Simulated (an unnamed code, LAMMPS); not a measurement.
# A ladder of settings on liquid methanol at 298 K (108 atoms), part 2 of 2

Aim: see how far forces, energy, pressure and gap of liquid methanol at 298 K (108 atoms) move when the settings change, and what each change costs. A setting counts as converged where the r.m.s. difference of forces stays under 1 % of the r.m.s. force.

unnamed code; Kohn-Sham DFT, PBE+D4, PAW (set soft_2), plane waves.

The cell: 18 C, 18 O and 72 H. The network of contacts between molecules at the start is that of the classical potential that made the cell. Sampling is at Γ alone, for a cell whose shortest periodic width is 11 Å.

So far. Step 6 (Cutoff 200 eV): Forces differ from the reference by 698 meV/Å r.m.s., 87 % of their size, far over a tolerance of 1 %; the energy by +1480 meV/atom, the pressure by +1.0 GPa and the gap by -0.16 eV. The setting is coarser than the default on purpose.

## 7. Charge -1 (smearing 0.025 eV, spin polarised)

One electron is added with the atoms held, which probes the frontier levels; spin is allowed. Besides, the occupations change to fermi-dirac smearing of 0.025 eV.

input.yaml reads:

```yaml
crystal:
  lattice:
    - [10.65831, 0.0, 0.0]
    - [0.0, 10.65831, 0.0]
    - [0.0, 0.0, 10.65831]
  atoms:
    [... the 108 atom lines of step 3 ...]
total_charge: -1
kpoints:
  mp_grid: { grid: [1, 1, 1] }
hamiltonian:
  xc: pbe
  dispersion: d4
scf:
  occupations: { method: fermi_dirac, width: 0.025 }
  lower_state_search: "off"
output:
  forces: true
  stress: true
  populations: true
  dos:
    method: { smearing: { sigma: 0.08 } }
    de: 0.1
    projected: { site_lists: { C: [C], H: [H], O: [O] } }
  eigenvalues: true
  write_density: true
  write_potential: true
  volumetric_format: npy
magnetization:
  spin_polarized: true
```

Run with:

```sh
$ dft run input.yaml --threads 4 --pin off --max-ram 8192MiB --backend cpu --events-out ev --progress --plain --runs-dir out
```

Elapsed: 14 s, on 4 threads of Intel Xeon Platinum 8375C at 2.90GHz (Ice Lake), shared host; peak memory 1.8 GiB.

The program notes that spin was on with no starting moments.

Keys that differ from the reference: magnetization.spin_polarized = true, scf.lower_state_search = "off", scf.occupations.method = "fermi_dirac", scf.occupations.width = 0.025 and total_charge = -1.

Forces differ from the reference by 57 meV/Å r.m.s., 7.1 % of their size. It took 14 s and 18 cycles; the reference's time can't be set against it, since the two runs asked for unlike analyses. The charged cell sits on a uniform background, and 2 levels, counted over both spins, are partly filled, with a moment of 0.00 μB; smearing, self-interaction or a start without moments can each leave the charge so.

The run gave:

```yaml
free_energy: -15875.9163 eV
free_energy_per_atom: -146.9992 eV/atom
scf_cycles: 18
pressure: 2.292 GPa
r_m_s_force_component: 0.7947 eV/Å
longest_force: 3.086 eV/Å
fermi_energy: 2.222 eV
levels_partly_filled_by_over_2_per_cent: 2
spilling_of_the_projection: 0.01563
```

Length of the force by element:

```csv
element,coordination,atoms,mean length of the force (eV/Å),spread,least,most
C,all,18,1.88,0.531,0.853,3.09
H,all,72,1.02,0.490,0.136,2.37
O,all,18,1.47,0.539,0.704,2.79
```

Löwdin charges by element (they lack the spilled electrons, 0.037 e an atom on average):

```csv
element,coordination,atoms,mean charge (e),spread,least,most
C,all,18,-0.234,0.0147,-0.261,-0.211
H,all,72,0.231,0.0864,0.133,0.396
O,all,18,-0.525,0.014,-0.546,-0.501
```

Density of states as counts of states in windows of 1 eV (from the Fermi level), total and the larger projections:

```
from (eV)  to (eV)  total up  total down   H s   O p   C p
      -14      -12       0.0         0.0   0.0   0.0   0.0
      -12      -11      10.5        10.5   4.6   9.7   5.3
      -11      -10       7.5         7.5   3.2   6.8   4.2
      -10       -9      22.8        22.8  10.8  11.9  21.6
       -9       -8      13.2        13.2   5.5   8.6  11.5
       -8       -7       3.3         3.3   2.0   2.3   2.0
       -7       -6      12.3        12.3   5.8  11.8   5.3
       -6       -5       7.0         7.0   2.3   9.6   1.5
       -5       -4      13.3        13.3   3.7  20.5   2.0
       -4       -1       0.0         0.0   0.0   0.0   0.0
       -1        0       0.3         0.3   0.3   0.0   0.1
        0        1       3.0         3.0   2.3   0.2   0.7
        1        2       9.1         9.1   6.3   0.6   2.7
        2        3      10.9        10.9   7.0   0.7   3.0
        3        4      12.5        12.5   6.6   1.1   4.6
        4        5      15.0        15.0   7.1   1.5   5.1
```

The curve was stored every 0.10 eV, coarse against its broadening of 0.08 eV, so these counts are rough.

Between -25 and -14 eV lie 72 more states.

The levels nearest the highest filled one (over half full), pooled over k-points and spins:

```
level less the highest filled one (eV)  occupation
                                -0.287           1
                                -0.287           1
                                -0.115           1
                                -0.115           1
                                     0           1
                                     0           1
                                  4.14         0.5
                                  4.14         0.5
                                  4.85           0
                                  4.85           0
                                  4.98           0
                                  4.98           0
```

Electrostatic potential energy in the bc plane at fractional x = 0.259, with atoms of H and C and O within 0.2 Å of it. With pseudopotentials it is smooth inside the atoms' cores, unlike the true potential.

Ten even steps from '_' (-41 eV) to '@' (4 eV), each cell a mean:
```
@@@@@@@@%%==--**@@@@@@@@@@@@@@@@@@@@@@@@@@####%%%%%%==__==@@
@@@@@@@@**____::%%@@@@@@@@@@@@@@@@@@@@@@@@@@@@@@@@@@%%##%%@@
@@@@@@@@##::__..**@@@@@@@@@@@@@@@@@@@@@@@@@@@@@@@@@@@@@@@@@@
@@@@@@@@@@%%**..--%%@@@@@@@@@@@@@@@@@@@@@@@@@@@@@@@@@@@@@@@@
@@@@@@@@@@@@%%##%%@@@@@@%%**++%%@@@@@@@@@@@@@@@@@@@@@@@@@@@@
%%%%@@@@@@@@@@@@@@@@@@@@##--..##@@@@@@@@@@@@@@@@@@@@@@@@@@@@
----**@@@@@@@@@@@@@@@@%%--__::%%@@@@@@@@@@@@@@@@@@@@%%**++**
____::%%@@@@@@@@@@@@@@%%--__--%%@@@@@@@@@@@@@@@@@@@@%%::..::
____==%%@@@@@@@@@@@@%%@@%%##%%@@@@@@@@@@@@@@@@@@@@@@@@%%##==
==::++%%%%@@@@@@%%**--##@@@@@@@@@@@@@@@@@@@@@@@@@@@@@@@@@@%%
..__..++++%%@@%%++::..**@@@@@@@@@@@@@@@@@@@@@@@@@@@@@@@@@@%%
==..--****%%@@++____..##@@@@@@@@@@@@@@@@@@@@@@@@@@@@%%%%@@@@
@@%%@@@@@@@@@@++____::##%%%%%%@@@@@@@@@@@@@@@@%%====..::%%@@
@@@@@@@@@@@@@@@@**++++==++==--%%@@@@@@@@@@@@@@--____::++%%@@
@@@@@@@@@@@@@@@@@@%%##++**==--%%@@@@@@@@@@@@%%==__..**@@@@@@
@@@@@@@@@@@@@@@@@@@@%%%%%%%%@@@@@@@@@@@@@@@@##==::**%%@@@@@@
@@@@@@@@@@@@@@@@@@@@@@@@@@@@@@@@@@@@@@@@%%****::..**%%@@@@@@
@@@@@@@@@@@@@@@@@@@@@@@@@@@@@@@@@@@@@@@@##::==##**%%%%@@@@@@
@@@@@@@@@@@@@@@@@@@@@@@@@@@@@@@@@@@@@@@@%%##%%@@@@@@@@@@@@@@
@@@@@@@@@@@@@@@@@@@@@@@@@@@@@@@@@@@@@@@@@@@@@@@@@@@@@@@@@@@@
@@@@@@@@@@@@@@@@@@@@@@@@@@@@@@@@@@@@@@@@@@@@@@@@@@@@@@@@@@@@
@@@@@@@@@@@@@@@@@@@@@@@@@@@@@@@@@@@@@@@@@@##%%@@@@@@@@@@@@@@
@@@@@@@@%%%%%%%%@@@@@@@@@@@@@@@@@@@@@@@@**....++@@@@@@@@@@@@
@@@@@@@@%%####%%@@@@@@@@@@@@@@@@@@@@@@@@++..__==%%%%##**%%@@
```
Columns run along b (10.7 Å; values clipped at the 3rd and 97th percentile), rows up along c (10.7 Å). Atoms in or near the plane, at fractional coordinates: H at (0.46, 0.77), H at (0.71, 0.27), H at (0.89, 0.46), H at (0.25, 0.85), C at (0.03, 0.67), H at (0.93, 0.69), H at (0.91, 0.97), O at (0.30, 0.49), H at (0.46, 0.41), H at (0.34, 0.57).

Valence density in the bc plane at fractional x = 0.259, with atoms of H and C and O within 0.2 Å of it. It is the smooth field of the valence electrons, not physical close to the nuclei.

Values in e/Å³, 13 rows by 16 columns, each cell a mean:
```
0.0 0.1 1.5 3.4 0.7 0.0 0.0 0.0 0.0 0.0 0.2 0.6 0.4 0.4 1.0 0.3
0.0 0.1 1.2 3.0 1.0 0.1 0.0 0.0 0.0 0.0 0.0 0.0 0.0 0.1 0.1 0.0
0.1 0.1 0.1 0.2 0.2 0.1 0.2 0.6 0.1 0.0 0.0 0.0 0.0 0.0 0.0 0.1
1.0 0.6 0.1 0.0 0.0 0.1 1.5 2.8 0.4 0.1 0.0 0.0 0.0 0.0 0.4 1.0
1.7 0.9 0.1 0.0 0.0 0.2 1.0 1.5 0.3 0.1 0.1 0.0 0.0 0.0 0.4 1.2
3.3 2.2 0.4 0.2 1.0 1.5 0.3 0.1 0.0 0.0 0.0 0.0 0.0 0.0 0.1 0.4
1.8 1.2 0.3 0.6 4.7 3.6 0.5 0.2 0.0 0.0 0.0 0.1 0.5 1.1 0.6 0.3
0.1 0.0 0.0 0.1 0.8 1.0 1.1 1.3 0.2 0.0 0.0 0.2 2.3 4.0 1.0 0.1
0.0 0.0 0.0 0.0 0.1 0.3 0.4 0.3 0.1 0.0 0.1 0.4 1.2 1.2 0.2 0.0
0.0 0.0 0.0 0.0 0.0 0.1 0.0 0.0 0.0 0.0 0.1 0.9 0.9 0.6 0.3 0.0
0.0 0.0 0.0 0.0 0.0 0.0 0.0 0.0 0.0 0.0 0.0 0.1 0.1 0.1 0.1 0.0
0.0 0.1 0.2 0.1 0.1 0.0 0.0 0.0 0.0 0.0 0.1 0.7 0.4 0.1 0.0 0.0
0.0 0.1 0.4 0.5 0.2 0.0 0.0 0.0 0.0 0.0 0.5 3.9 2.0 0.4 0.5 0.1
```
Columns run along b (10.7 Å), rows up along c (10.7 Å). Atoms in or near the plane, at fractional coordinates: H at (0.46, 0.77), H at (0.71, 0.27), H at (0.89, 0.46), H at (0.25, 0.85), C at (0.03, 0.67), H at (0.93, 0.69), H at (0.91, 0.97), O at (0.30, 0.49), H at (0.46, 0.41), H at (0.34, 0.57).

## 8. What each setting buys

Each row is set against the plane-wave reference (Kohn-Sham DFT, PBE+D4, PAW (set soft_2), plane waves; r.m.s. force component 0.801 eV/Å). Energies are set beside the reference only for runs with its functional, potentials and electron count. The program adds a Pulay correction for the finite basis to its stress, so pressure follows the cutoff otherwise than in a code without one. Times are for 4 threads of Intel Xeon Platinum 8375C at 2.90GHz (Ice Lake), shared host. The reference's time includes ELF and grids, which some other runs skip.

```csv
run,"Δ force, r.m.s. (meV/Å)",share of r.m.s. force (%),Δ energy (meV/atom),Δ pressure (GPa),Δ gap (eV),cycles,time,host memory (GiB)
reference,-,-,-,-,-,9,9.6 s,1.2
functional HSE06+D4,255,31.9,-,-1.81,1.68,16,83 s,2.5
cutoff 600 eV,6.76,0.845,-3.47,-0.0432,5.0e-4,9,15 s,1.9
cutoff 200 eV,698,87.2,1480,1.02,-0.164,9,4.4 s,0.61
"charge -1 (smearing 0.025 eV, spin polarised)",56.9,7.11,-,-,-,18,14 s,1.8
```

## 9. The reference in detail

The comparisons rest on this run, so its electronic structure is set out here.

Length of the force by element:

```csv
element,coordination,atoms,mean length of the force (eV/Å),spread,least,most
C,all,18,1.89,0.529,0.868,3.10
H,all,72,1.03,0.494,0.140,2.37
O,all,18,1.48,0.520,0.749,2.76
```

Löwdin charges by element (they lack the spilled electrons, 0.035 e an atom on average):

```csv
element,coordination,atoms,mean charge (e),spread,least,most
C,all,18,-0.222,0.0155,-0.251,-0.195
H,all,72,0.238,0.0868,0.143,0.401
O,all,18,-0.520,0.0129,-0.542,-0.498
```

States in the cell by windows of 1 eV, zero at the Fermi level; the larger projections on atomic orbitals stand beside the total:

```csv
from (eV),to (eV),total,O p,C p,H s,C s
-18,-12,0.0,0.0,0.0,0.0,0.0
-12,-11,25.1,4.2,0.7,8.3,10.0
-11,-10,10.9,1.6,0.4,3.6,4.3
-10,-8,0.0,0.0,0.0,0.0,0.0
-8,-7,17.8,8.3,4.5,3.9,0.3
-7,-6,18.2,8.2,5.2,3.9,0.2
-6,-5,42.9,10.9,20.5,10.3,0.1
-5,-4,29.0,9.3,12.6,6.1,0.1
-4,-3,7.5,2.8,2.2,2.1,0.0
-3,-2,22.3,10.5,4.9,5.3,0.0
-2,-1,15.9,10.9,1.7,2.6,0.0
-1,0,25.6,19.6,1.9,3.6,0.0
0,1,0.8,0.6,0.0,0.1,0.0
1,3,0.0,0.0,0.0,0.0,0.0
3,4,1.1,0.0,0.1,0.5,0.1
4,5,4.9,0.1,0.6,1.9,0.5
```

With fixed occupations the program's Fermi level is the highest filled level; weight inside the gap is the broadening of levels at its edges.

Between -21 and -18 eV lie 36 more states.

The levels nearest the highest filled one (over half full), pooled over k-points and spins:

```csv
level less the highest filled one (eV),occupation
-0.504,2
-0.387,2
-0.300,2
-0.272,2
-0.232,2
0,2
4.03,0
4.75,0
4.95,0
5.17,0
5.17,0
5.30,0
```

Valence density in the bc plane at fractional x = 0.259, with atoms of H and C and O within 0.2 Å of it. It is the smooth field of the valence electrons, not physical close to the nuclei.

Ten steps, logarithmic in the rise over the least value, from '0' (0.0 e/Å³) to '9' (6.0 e/Å³), each cell a mean:
```
001357864200000000124665456752
001369985200000000012222234431
001368986310000000000000112110
000235665210111000000000000000
111112232111344210000000000000
333210000013577421000000001223
665420000025788532110000012566
776420000125898532221000013677
776420001224565321111000002456
787531123554332110000000001135
898653356775210000000000111125
898643479985311000000012333335
454322479986443200000136777533
121101246766666310000258997521
000000012455666310000247886310
000000001244443200001356764210
000000001222211000013566654210
000000000111000000014666554310
000000000000000000012443333210
000000000000000000001111111100
000111110000000000001222100000
001233222100000000024664211100
002344432100000000136997433221
001245543100000000137997545542
```
Columns run along b (10.7 Å), rows up along c (10.7 Å). Atoms in or near the plane, at fractional coordinates: H at (0.46, 0.77), H at (0.71, 0.27), H at (0.89, 0.46), H at (0.25, 0.85), C at (0.03, 0.67), H at (0.93, 0.69), H at (0.91, 0.97), O at (0.30, 0.49), H at (0.46, 0.41), H at (0.34, 0.57).

ELF in the bc plane at fractional x = 0.259, with atoms of H and C and O within 0.2 Å of it. It is the smooth field of the valence electrons, not physical close to the nuclei.

Ten even steps from '0' (0.00 × 1e-1) to '9' (9.99 × 1e-1), each cell a mean:
```
100246763100000000158874279999
002686466300000000036631169997
003787788400000000001100024541
000357899500022100000000000000
010002576101378500000000000010
345300010013699610010000025774
557630000036778511365100069998
225520000037888512697200079999
344200000114788412696100027886
776421014773244100341000000123
767782257896100000000001100015
887872486474101000000256555216
776421686475468850001588889823
232000466665899982000378668730
000000011245899982000147766310
000000001476689950013345763100
000000005897433300179997555420
000000003786200000399998789973
000000000111000000158886579983
002441000000000000000111124310
017985223310000000002332000000
039997445751000000026887300100
017886444431000000147887424652
001234432100000000158876358997
```
Columns run along b (10.7 Å), rows up along c (10.7 Å). Atoms in or near the plane, at fractional coordinates: H at (0.46, 0.77), H at (0.71, 0.27), H at (0.89, 0.46), H at (0.25, 0.85), C at (0.03, 0.67), H at (0.93, 0.69), H at (0.91, 0.97), O at (0.30, 0.49), H at (0.46, 0.41), H at (0.34, 0.57).

Mean Löwdin charges: C -0.22, H +0.24, O -0.52 e (they miss 1.5 % of the electrons, so they add up to more than the cell's charge). The largest share in the top eV of filled states is O p (78 % of the projected weight), and in the lowest eV of empty states H s (56 % of the projected weight).

## 10. Local order

These statistics describe the geometry on which the runs were made.

Density 0.791 g/cm³, 11.21 Å³ an atom.

Pair distribution functions g(r), in bins of 0.2 Å:

```
r (Å)  total   H-H    H-C   H-O   C-C   C-O   O-O
 0.90   1.04  0.00   0.00  4.69  0.00  0.00  0.00
 1.10   4.22  0.00  16.85  2.12  0.00  0.00  0.00
 1.30   0.31  0.00   0.00  0.00  0.00  5.50  0.00
 1.50   0.48  0.08   0.00  0.00  0.00  8.00  0.00
 1.70   0.88  1.72   0.00  0.50  0.00  0.00  0.00
 1.90   1.49  1.42   1.73  2.14  0.00  0.00  0.00
 2.10   1.23  0.74   0.09  3.96  0.00  0.00  0.00
 2.30   0.49  1.03   0.00  0.15  0.00  0.00  0.00
 2.50   0.50  0.89   0.12  0.23  0.00  0.00  0.92
 2.70   0.70  0.87   0.34  0.66  0.00  0.00  3.18
 2.90   0.75  0.95   0.53  0.66  0.00  0.19  1.77
 3.10   0.82  0.93   0.61  0.95  0.00  0.77  0.63
 3.30   0.89  0.82   0.94  1.09  0.29  1.11  0.27
 3.50   1.09  1.00   1.39  1.07  0.71  1.32  0.47
 3.70   0.97  0.88   1.11  0.79  0.64  2.52  0.00
 3.90   1.06  0.87   1.35  1.16  1.39  1.09  0.79
 4.10   0.99  1.02   1.07  0.93  1.24  0.79  0.53
 4.30   1.23  1.29   0.97  1.08  3.09  1.29  1.43
 4.50   1.20  1.21   1.01  1.18  2.20  1.40  1.18
 4.70   1.16  1.05   1.33  1.19  1.51  0.68  1.88
 4.90   1.05  1.06   1.16  1.02  1.36  0.43  1.38
 5.10   1.02  0.87   1.35  0.96  1.01  1.09  1.25
```

Bonds by pair of elements; cutoffs follow the first minimum of g(r), held within bounds set by covalent radii, and pairs that aren't listed don't count as bonded:

| pair A-B | cutoff (Å) | bonds | mean length (Å) | spread (Å) | shortest (Å) | B about A | A about B |
| --- | --- | --- | --- | --- | --- | --- | --- |
| H-C | 1.34 | 54 | 1.09 | 0.025 | 1.04 | 0.75 | 3 |
| H-O | 1.21 | 18 | 0.987 | 0.018 | 0.954 | 0.25 | 1 |
| C-O | 1.73 | 18 | 1.41 | 0.023 | 1.37 | 1 | 1 |

How many atoms have how many bonded neighbours:

```csv
element,mean,1,2,4
C,4,0,0,18
H,1,72,0,0
O,2,0,18,0
```

Counting bonds as in the table, all C atoms have 4, all H atoms have 1 and all O atoms have 2 bonded neighbours.

The surroundings of C61, which bears the longest force, nearest first, numbered as they follow in the input and with coordinates relative to it.

```
atom      x      y      z  distance (Å)  bonds  Löwdin charge (e)     Fx     Fy  Fz (eV/Å)
 C61   0.00   0.00   0.00          0.00      4              -0.24  -0.22  -1.05       2.90
 H64  -0.31   0.71  -0.69          1.04      1               0.22  -0.41   1.15      -1.81
 H65   0.69   0.49   0.71          1.10      1               0.17   0.19   0.11      -0.11
 H63  -0.88  -0.29   0.60          1.10      1               0.18  -0.15   0.37      -0.03
 O62   0.52  -1.17  -0.56          1.40      2              -0.52   1.00  -1.16      -0.50
 H66   0.58  -1.88   0.16          1.97      1               0.38  -0.20   0.39      -0.75
 H88   0.30  -1.78   2.30          2.92      1               0.17  -0.08   0.53       0.95
 H36   2.39  -1.23  -1.28          2.98      1               0.39   0.06   0.46       0.63
```

The column of bonds counts only the pairs H-C within 1.34 Å, H-O within 1.21 Å, C-O within 1.73 Å; other neighbours, such as metal atoms beside each other in a compound, aren't counted, and periodic images can show an atom twice.

## 11. Results

| Quantity | Value |
| --- | --- |
| free energy per atom | -147.0189 eV/atom |
| pressure | 2.274 GPa |
| r.m.s. force component | 0.8005 eV/Å |
| gap (highest filled to lowest empty level) | 4.025 eV |
| wall time of the 5 DFT runs | 2.1 min |

What this shows: Tightening the reference moves its forces by 0.84 % with a cutoff of 600 eV, within the tolerance. No finished run tests a denser k-mesh on its own, so convergence there is open. Of the other numerical variants, cutoff 200 eV (87 %) lies over 1 %. The change to functional HSE06+D4 moves the forces by 255 meV/Å r.m.s. (32 %). The gap changes by +1.68 eV with HSE06 (besides, the parameters of the dispersion term change with the functional).

The highest filled and lowest empty levels differ by 4.03 eV (at Γ alone); a semilocal functional tends to put such gaps too low. In a disordered cell it changes from sample to sample and from frame to frame. Counting bonds as in the table, all C atoms have 4, all H atoms have 1 and all O atoms have 2 bonded neighbours.

Caveats: In the spin-polarised runs the search for a state of lower energy was switched off. The force components of 0.80 eV/Å r.m.s. hold both thermal displacement and the mismatch between the potential that made the cell and DFT, above all in bond lengths inside molecules. The pressure of 2.3 GPa is that of one thermal frame, in which the classical model's bond lengths enter as well as the volume, without the kinetic term and with the strain of bonds inside molecules. Charged cells carry a uniform neutralising background, with no correction for images.

[Logs are printed without paths, hosts, clocks, repeated set-up lines and the standing remarks that a program may print on its own settings, such as how far it seeks lower states.]

[Hosts, paths, dates, database ids (printed as entryN), source tags and the programs' standing remarks are cut or masked in the printed files.]
